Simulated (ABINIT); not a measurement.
# YNb (Pm-3m): zone-centre phonons, part 2 of 2

Aim: the zone-centre modes of YNb (Pm-3m).

ABINIT 10.8.3; DFT PBE, scalar-relativistic, plane waves, JTH PAW pseudopotentials.

So far. Step 4 (Relaxing the cell and atoms): The volume changes by +2.0 % in this run and stands -0.0 % from the first cell. The relaxed cell has a = 3.645 Å (conventional setting).

The structure was built from a prototype and need not be the compound's stable phase.

**6. Zone-centre response**

At q = 0 one unit cell holds all displacements. The response is solved for single atoms along the cell's directions, and symmetry skips those that follow from others. The crystal is treated as a metal, which screens a static field, so no field response is asked.

File dfpt_gamma.abi:

```

# common to the responses
getwfk_filepath "gso_WFK"
kptopt 2
nqpt 1
qpt 0.0 0.0 0.0
asr 0
chneut 0

# displacements
rfphon 1
rfatpol 1 2
rfdir 1 1 1
tolvrs 1.0d-10
prtwf 0

# basis, mesh and filling
ecut 18.0
pawecutdg 36.0
ixc 11
ngkpt 8 8 8
nshiftk 1
shiftk 0.0 0.0 0.0
istwfk *1
occopt 3
tsmear 0.01
nband 19
nstep 100
diemac 1000000.0
prtebands 0
prtgsr 0
pawxcdev 0
pawnphi 17

# cell and atoms
acell 3*1.0 Angstrom
rprim 
    3.645295936 0.0 0.0
    0.0 3.645295936 0.0
    0.0 0.0 3.645295936
ntypat 2
znucl 41 39
natom 2
typat 1 2
xred 
    0.0 0.0 0.0
    0.5 0.5 0.5
pp_dirpath "./pseudo"
pseudos "Nb.xml, Y.xml"
```

The run is started by

```
$ OMP_NUM_THREADS=1 mpirun -n 4 abinit dfpt_gamma.abi > dfpt_gamma.log
```

Numbers of over 12 decimals in the logs are rounded to 6 here.

dfpt_gamma.abo, the main output file:

```text
[banners, grids, parts of the stress and lines that vanish by symmetry left out]
- input  file    -> dfpt_gamma.abi
- output file    -> dfpt_gamma.abo
- root for input  files -> dfpt_gammai
- root for output files -> dfpt_gammao

-   ./pseudo/Nb.xml
-   ./pseudo/Y.xml
 Symmetries : space group Pm -3 m (#221); Bravais cP (primitive cubic)
================================================================================
 Values of the parameters that define the memory need of the present run (RF).
     intxc =       0      iscf =       7    lmnmax =      18     lnmax =       6
     mgfft =      30  mpssoang =       3    mqgrid =    3001     natom =       2
  nloc_mem =       2    nspden =       1   nspinor =       1    nsppol =       1
      nsym =      48    n1xccc =       1    ntypat =       2    occopt =       3
   xclevel =       2
-    mband =          19        mffmem =           1         mkmem =          65
-   mkqmem =          65        mk1mem =          65           mpw =        1222
      nfft =       27000          nkpt =         260
- my_mband =          19
Pmy_natom=         1
================================================================================
================================================================================

--------------------------------------------------------------------------------
------------- Echo of variables that govern the present computation ------------
--------------------------------------------------------------------------------
-
- outvars: echo of selected default values
-   iomode0 =  0 , fftalg0 =312 , wfoptalg0 = 10
-
- outvars: echo of global parameters not present in the input file
-  max_nthreads =    1
-
 -outvars: echo values of preprocessed input variables
 [... echo left out ...]
================================================================================

 chkinp: Checking input parameters for consistency.

[...]
== DATASET  1 ==================================================================
-   mpi_nproc: 4, omp_nthreads: 1 (-1 if OMP is not activated)

--- !DatasetInfo
iteration_state: {dtset: 1, }
dimensions: {natom: 2, nkpt: 260, mband: 19, nsppol: 1, nspinor: 1, nspden: 1, mpw: 1222, }
cutoff_energies: {ecut:  18.0, pawecutdg:  36.0, }
electrons: {nelect:   2.40000000E+01, charge:   0.00000000E+00, occopt:   3.00000000E+00, tsmear:   1.00000000E-02, }
meta: {optdriver: 1, rfphon: 1, }
...

 mkfilename: getwfk from: gso_WFK

 Exchange-correlation functional for the present dataset will be:
  GGA: Perdew-Burke-Ernzerhof functional - ixc=11
 Citation for XC functional:
  J.P.Perdew, K.Burke, M.Ernzerhof, PRL 77, 3865 (1996)

 Real(R)+Recip(G) space primitive vectors, cartesian coordinates (Bohr,Bohr^-1):
 R(1)=  6.8886110  0.0000000  0.0000000  G(1)=  0.1451671  0.0000000  0.0000000
 R(2)=  0.0000000  6.8886110  0.0000000  G(2)=  0.0000000  0.1451671  0.0000000
 R(3)=  0.0000000  0.0000000  6.8886110  G(3)=  0.0000000  0.0000000  0.1451671
 Unit cell volume ucvol=  3.2688499E+02 bohr^3
 Angles (23,13,12)=  9.00000000E+01  9.00000000E+01  9.00000000E+01 degrees
 setup1 : take into account q-point for computing boxcut.

 Coarse grid specifications (used for wave-functions):

 getcut: wavevector=  0.0000  0.0000  0.0000  ngfft=  30  30  30
         ecut(hartree)=     18.000   => boxcut(ratio)=   2.28028

 getcut : COMMENT -
  Note that boxcut > 2.2 ; recall that boxcut=Gcut(box)/Gcut(sphere) = 2
  is sufficient for exact treatment of convolution.
  Such a large boxcut is a waste : you could raise ecut
  e.g. ecut=   23.398550 Hartrees makes boxcut=2

 Fine grid specifications (used for densities):

 getcut: wavevector=  0.0000  0.0000  0.0000  ngfft=  40  40  40
         ecut(hartree)=     36.000   => boxcut(ratio)=   2.14987

--- Pseudopotential description ------------------------------------------------
- pspini: atom type   1  psp file is ./pseudo/Nb.xml

- pspini: atom type   2  psp file is ./pseudo/Y.xml

   7.37826462E+02                                ecore*ucvol(ha*bohr**3)
--------------------------------------------------------------------------------

 ==>  initialize data related to q vector <==

 The list of irreducible perturbations for this q vector is:
    1)    idir= 1    ipert=   1
    2)    idir= 1    ipert=   2

[...]
The perturbation idir=   2  ipert=   1 is
 symmetric of a previously calculated perturbation.
 So, its SCF calculation is not needed.

 The perturbation idir=   3  ipert=   1 is
 symmetric of a previously calculated perturbation.
 So, its SCF calculation is not needed.

 The perturbation idir=   2  ipert=   2 is
 symmetric of a previously calculated perturbation.
 So, its SCF calculation is not needed.

 The perturbation idir=   3  ipert=   2 is
 symmetric of a previously calculated perturbation.
 So, its SCF calculation is not needed.

--------------------------------------------------------------------------------
 Perturbation wavevector (in red.coord.)   0.000000  0.000000  0.000000
 Perturbation : displacement of atom   1   along direction   1
 Found     8 symmetries that leave the perturbation invariant.

[...]
dfpt_looppert : total number of electrons, from k and k+q
  fully or partially occupied states are    2.400000E+01 and    2.400000E+01.
 Initialisation of the first-order wave-functions :
  ireadwf=   0

--- !BeginCycle
iteration_state: {dtset: 1, }
solver: {iscf: 7, nstep: 100, nline: 4, wfoptalg: 10, }
tolerances: {tolvrs: 1.00E-10, }
...

     iter   2DEtotal(Ha)        deltaE(Ha) residm    vres2
-ETOT  1   1665.5084516952     -3.734E+02 6.581E+00 5.124E+06
 ETOT  2   28.206507812630     -1.637E+03 2.339E+00 8.598E+04
 ETOT  3   3.101451     -2.511E+01 1.152E-01 2.655E+03
 ETOT  4   2.369333     -7.321E-01 4.231E-03 1.063E+02
 ETOT  5   2.343098     -2.624E-02 2.168E-04 5.852E+00
[...]
At SCF step   14       vres2   =  4.79E-11 < tolvrs=  1.00E-10 =>converged.
[...]
Mean square residual over all n,k,spin=   49.870E-16; max=  63.453E-13

 Fourteen components of 2nd-order total energy (hartree) are
 1,2,3: 0th-order hamiltonian combined with 1st-order wavefunctions
     kin0=   4.76450965E+02 eigvalue=   1.34014636E+02  local=  -2.51417271E+02
 4,5,6: 1st-order hamiltonian combined with 1st and 0th-order wfs
 loc psp =  -2.87106062E+03  Hartree=   8.23117577E+02     xc=  -9.20274807E+01
 note that "loc psp" includes a xc core correction that could be resolved
 7,8,9: eventually, occupation + non-local contributions
    edocc=   3.60237221E+02     enl0=   1.24953140E+02   enl1=  -7.40869951E+02
 10: eventually, PAW "on-site" Hxc contribution: epaw1=  -1.55394167E-03
 1-10 gives the relaxation energy (to be shifted if some occ is /=2.0)
   erelax=  -2.03660334E+03
 11,12,13 Non-relaxation  contributions : frozen-wavefunctions and Ewald
 fr.local=   1.78598092E+03 fr.nonlo=   1.56339826E+02  Ewald=   8.69546854E+01
 14,15 Frozen wf xc core corrections (1) and (2)
 frxc 1  =  -7.00488886E+00  frxc 2 =   1.66740364E+01
 16 Contribution from 1st-order change of wavefunctions overlap
 eovl1 =  -2.30638884E+02
 Resulting in :
 2DEtotal=    0.2341245565E+01 Ha. Also 2DEtotal=    0.637085373631E+02 eV
    (2DErelax=   -2.0366033380E+03 Ha. 2DEnonrelax=    2.0389445835E+03 Ha)
    (  non-var. 2DEtotal :    2.3404143256E+00 Ha)

[...]
Perturbation wavevector (in red.coord.)   0.000000  0.000000  0.000000
 Perturbation : displacement of atom   2   along direction   1
 Found     8 symmetries that leave the perturbation invariant.

--------------------------------------------------------------------------------

--------------------------------------------------------------------------------

 dfpt_looppert : total number of electrons, from k and k+q
  fully or partially occupied states are    2.400000E+01 and    2.400000E+01.
 Initialisation of the first-order wave-functions :
  ireadwf=   0

--- !BeginCycle
iteration_state: {dtset: 1, }
solver: {iscf: 7, nstep: 100, nline: 4, wfoptalg: 10, }
tolerances: {tolvrs: 1.00E-10, }
...

     iter   2DEtotal(Ha)        deltaE(Ha) residm    vres2
-ETOT  1   832.55300952155     -4.917E+02 5.581E+00 2.716E+06
[...]
ETOT 13   2.344407      9.459E-11 1.544E-13 7.508E-10
 ETOT 14   2.344407     -4.184E-11 1.019E-13 5.893E-11

 At SCF step   14       vres2   =  5.89E-11 < tolvrs=  1.00E-10 =>converged.
[...]
Mean square residual over all n,k,spin=   12.624E-17; max=  10.187E-14

 Fourteen components of 2nd-order total energy (hartree) are
 1,2,3: 0th-order hamiltonian combined with 1st-order wavefunctions
     kin0=   4.40281458E+02 eigvalue=   9.67872370E+01  local=  -3.04589723E+02
 4,5,6: 1st-order hamiltonian combined with 1st and 0th-order wfs
 loc psp =  -2.21991437E+03  Hartree=   4.21727762E+02     xc=  -9.15350020E+01
 note that "loc psp" includes a xc core correction that could be resolved
 7,8,9: eventually, occupation + non-local contributions
    edocc=   2.08975515E+02     enl0=   1.62452067E+02   enl1=  -3.61390279E+01
 10: eventually, PAW "on-site" Hxc contribution: epaw1=  -1.55515200E-03
 1-10 gives the relaxation energy (to be shifted if some occ is /=2.0)
   erelax=  -1.32195563E+03
 11,12,13 Non-relaxation  contributions : frozen-wavefunctions and Ewald
 fr.local=   9.09624399E+02 fr.nonlo=   3.08665896E+02  Ewald=   8.69546854E+01
 14,15 Frozen wf xc core corrections (1) and (2)
 frxc 1  =  -6.75424231E+01  frxc 2 =   8.65974840E+01
 16 Contribution from 1st-order change of wavefunctions overlap
 eovl1 =  -1.93927978E+02
 Resulting in :
 2DEtotal=    0.2344407354E+01 Ha. Also 2DEtotal=    0.637945740377E+02 eV
    (2DErelax=   -1.3219556342E+03 Ha. 2DEnonrelax=    1.3243000415E+03 Ha)
    (  non-var. 2DEtotal :    2.3453667307E+00 Ha)

[...]
---- first-order wavefunction calculations are completed ----

 ==> Compute Derivative Database <==

 [... matrices left out ...]
  Phonon wavevector (reduced coordinates) :  0.00000  0.00000  0.00000
 Phonon energies in Hartree :
   7.417380E-06  7.417380E-06  7.417381E-06  7.720989E-04  7.720989E-04
   7.720989E-04
 Phonon frequencies in cm-1    :
-  1.627927E+00  1.627927E+00  1.627927E+00  1.694561E+02  1.694561E+02
-  1.694561E+02

== END DATASET(S) ==============================================================
================================================================================

 -outvars: echo values of variables after computation
            acell      1.8897261259E+00  1.8897261259E+00  1.8897261259E+00 Bohr
           etotal      2.3444073544E+00
            fcart      0.0000000000E+00  0.0000000000E+00  0.0000000000E+00
           strten      0.0000000000E+00  0.0000000000E+00  0.0000000000E+00
================================================================================
```

Elapsed: 3.8 min, on 4 MPI ranks of Intel Xeon at 2.50GHz (Skylake/Cascade Lake), shared host; 14 min of CPU time.

This step gave:

```
largest acoustic frequency at the zone centre before the sum rule : 1.63 cm⁻¹
highest optical zone-centre mode (no LO-TO term)                  : 169.5 cm⁻¹
lowest optical zone-centre mode                                   : 169.5 cm⁻¹
```

The acoustic modes at Γ come out as far as 1.6 cm⁻¹ from zero, where they should vanish, a small numerical error.

**7. Modes with the sum rule**

anaddb reads the merged derivatives and imposes the acoustic sum rule.

File anaddb.abi:

```
ddb_filepath "gamma_DDB"
output_file "anaddb.abo"
outdata_prefix "anaddb"
asr 1
chneut 1
enunit 2
eivec 1
nph1l 1
qph1l 0.0 0.0 0.0 1.0
```

File mrgddb.in:

```
gamma_DDB
merged
1
dfpt_gammao_DDB
```

The run is started by

```
$ mrgddb < mrgddb.in > mrgddb.log
$ OMP_NUM_THREADS=1 anaddb anaddb.abi > anaddb.log
```

anaddb.abo, the main output file:

```text
-outvars_anaddb: echo values of input variables ----------------------

 Miscellaneous information :
      enunit         2
       eivec         1
         asr         1
 First list of wavevector (reduced coord.) :
       nph1l         1
       qph1l
                     0.00000000E+00  0.00000000E+00  0.00000000E+00    1.000E+00

================================================================================

 read the DDB information and perform some checks

  ==== Info on the Cryst% object ====
 Real(R)+Recip(G) space primitive vectors, cartesian coordinates (Bohr,Bohr^-1):
 R(1)=  6.8886110  0.0000000  0.0000000  G(1)=  0.1451671  0.0000000  0.0000000
 R(2)=  0.0000000  6.8886110  0.0000000  G(2)=  0.0000000  0.1451671  0.0000000
 R(3)=  0.0000000  0.0000000  6.8886110  G(3)=  0.0000000  0.0000000  0.1451671
 Unit cell volume ucvol=  3.2688499E+02 bohr^3
 Angles (23,13,12)=  9.00000000E+01  9.00000000E+01  9.00000000E+01 degrees
 Time-reversal symmetry is present
 Reduced atomic positions [iatom, xred, symbol]:
    1)    0.0000000  0.0000000  0.0000000  Nb
    2)    0.5000000  0.5000000  0.5000000   Y

 DDB file with 1 blocks has been read.

================================================================================

 Treat the first list of vectors

  Phonon wavevector (reduced coordinates) :  0.00000  0.00000  0.00000
 Phonon energies in Hartree :
   0.000000E+00  0.000000E+00  0.000000E+00  7.720540E-04  7.720540E-04
   7.720540E-04
 Phonon energies in meV     :
-  0.000000E+00  0.000000E+00  0.000000E+00  2.100866E+01  2.100866E+01
-  2.100866E+01
 Phonon frequencies in cm-1    :
-  0.000000E+00  0.000000E+00  0.000000E+00  1.694463E+02  1.694463E+02
-  1.694463E+02
 Phonon frequencies in Thz     :
-  0.000000E+00  0.000000E+00  0.000000E+00  5.079871E+00  5.079871E+00
-  5.079871E+00
 Phonon energies in Kelvin  :
-  0.000000E+00  0.000000E+00  0.000000E+00  2.437954E+02  2.437954E+02
-  2.437954E+02

 Eigendisplacements
 (will be given, for each mode : in cartesian coordinates
   for each atom the real part of the displacement vector,
   then the imaginary part of the displacement vector - absolute values smaller than 1.0d-7 are set to zero)
  Mode number    1   Energy    0.000000E+00
 Attention : low frequency mode.
   (Could be unstable or acoustic mode)
-  1  0.00000000E+00  0.00000000E+00 -1.73703083E-03
-     0.00000000E+00  0.00000000E+00  0.00000000E+00
-  2  0.00000000E+00  0.00000000E+00 -1.73703800E-03
-     0.00000000E+00  0.00000000E+00  0.00000000E+00
  Mode number    2   Energy    0.000000E+00
 Attention : low frequency mode.
   (Could be unstable or acoustic mode)
-  1  0.00000000E+00  1.73703083E-03  0.00000000E+00
-     0.00000000E+00  0.00000000E+00  0.00000000E+00
-  2  0.00000000E+00  1.73703800E-03  0.00000000E+00
-     0.00000000E+00  0.00000000E+00  0.00000000E+00
  Mode number    3   Energy    0.000000E+00
 Attention : low frequency mode.
   (Could be unstable or acoustic mode)
-  1  1.73703083E-03  0.00000000E+00  0.00000000E+00
-     0.00000000E+00  0.00000000E+00  0.00000000E+00
-  2  1.73703800E-03  0.00000000E+00  0.00000000E+00
-     0.00000000E+00  0.00000000E+00  0.00000000E+00
  Mode number    4   Energy    7.720540E-04
-  1  0.00000000E+00  0.00000000E+00  1.69922824E-03
-     0.00000000E+00  0.00000000E+00  0.00000000E+00
-  2  0.00000000E+00  0.00000000E+00 -1.77568173E-03
-     0.00000000E+00  0.00000000E+00  0.00000000E+00
  Mode number    5   Energy    7.720540E-04
-  1  0.00000000E+00  1.69922824E-03  0.00000000E+00
-     0.00000000E+00  0.00000000E+00  0.00000000E+00
-  2  0.00000000E+00 -1.77568173E-03  0.00000000E+00
-     0.00000000E+00  0.00000000E+00  0.00000000E+00
  Mode number    6   Energy    7.720540E-04
-  1  1.69922824E-03  0.00000000E+00  0.00000000E+00
-     0.00000000E+00  0.00000000E+00  0.00000000E+00
-  2 -1.77568173E-03  0.00000000E+00  0.00000000E+00
-     0.00000000E+00  0.00000000E+00  0.00000000E+00

 Analysis of degeneracies and characters (maximum tolerance=1.00E-06 a.u.)
 For each vibration mode, or group of modes if degenerate,
 the characters are given for each symmetry operation (see the list in the log file).
 Symmetry characters of vibration mode #   1
       degenerate with vibration modes #   2 to    3
  3.0 -3.0 -1.0  1.0 -1.0  1.0 -1.0  1.0  1.0 -1.0 -1.0  1.0  1.0 -1.0 -1.0  1.0
  0.0 -0.0  0.0 -0.0 -0.0  0.0 -0.0  0.0  1.0 -1.0 -1.0  1.0 -1.0  1.0  1.0 -1.0
  0.0 -0.0 -0.0  0.0 -0.0  0.0  0.0 -0.0  1.0 -1.0  1.0 -1.0 -1.0  1.0 -1.0  1.0
 Symmetry characters of vibration mode #   4
       degenerate with vibration modes #   5 to    6
  3.0 -3.0 -1.0  1.0 -1.0  1.0 -1.0  1.0  1.0 -1.0 -1.0  1.0  1.0 -1.0 -1.0  1.0
 -0.0  0.0 -0.0  0.0  0.0 -0.0  0.0 -0.0  1.0 -1.0 -1.0  1.0 -1.0  1.0  1.0 -1.0
 -0.0  0.0  0.0 -0.0  0.0 -0.0 -0.0  0.0  1.0 -1.0  1.0 -1.0 -1.0  1.0 -1.0  1.0
-
```

Elapsed: 0.99 s, on 1 thread.

Numbers from this step:

| Quantity | Value |
| --- | --- |
| highest optical zone-centre mode (no LO-TO term) | 169.4 cm⁻¹ |
| lowest optical zone-centre mode | 169.4 cm⁻¹ |

No LO-TO term; unit eigenvectors of the mass-weighted matrix, from anaddb's displacements. The modes at Γ (shares of kinetic energy by element, %):

```csv
mode,frequency (cm⁻¹),symmetry,Nb %,Y %
1,0.0,acoustic,51,49
2,0.0,acoustic,51,49
3,0.0,acoustic,51,49
4,169.4,T1u,49,51
5,169.4,T1u,49,51
6,169.4,T1u,49,51
```

Displacements in mode 4 (169.4 cm⁻¹), the largest set to 1:
```
Nb1  0.00  0.00  0.96
Y2   0.00  0.00 -1.00
```

The rule moves no optical mode by more than 0.1 cm⁻¹.

**8. Outcome**

```
space group after relaxation                                           : Pm-3m
volume per atom                                                        : 24.2 Å³
highest optical zone-centre mode (no LO-TO term)                       : 169.4 cm⁻¹
imaginary optical modes at the zone centre (no q mesh in this session) : none
```

In words: At the PBE level the optical modes of YNb (Pm-3m) at the zone centre lie at 169 cm⁻¹. These are harmonic frequencies: anharmonic shifts and widths and the lattice's thermal expansion are left out. The Fermi-Dirac smearing of 0.01 Ha is an electronic temperature of 3158 K, which adds a pressure of its own and can shift the volume and soft modes. In a metal the frequencies hang on the k mesh and the smearing, most of all near Kohn anomalies. The structure is a hypothetical one, built on a prototype.

[Host names and launcher messages were left out of these logs when they were recorded.]

[Logs are printed without paths, hosts, clocks, repeated set-up lines and the standing remarks that a program may print on its own settings, such as how far it seeks lower states.]

[Hosts, paths, dates, database ids (printed as entryN), source tags and the programs' standing remarks are cut or masked in the printed files.]
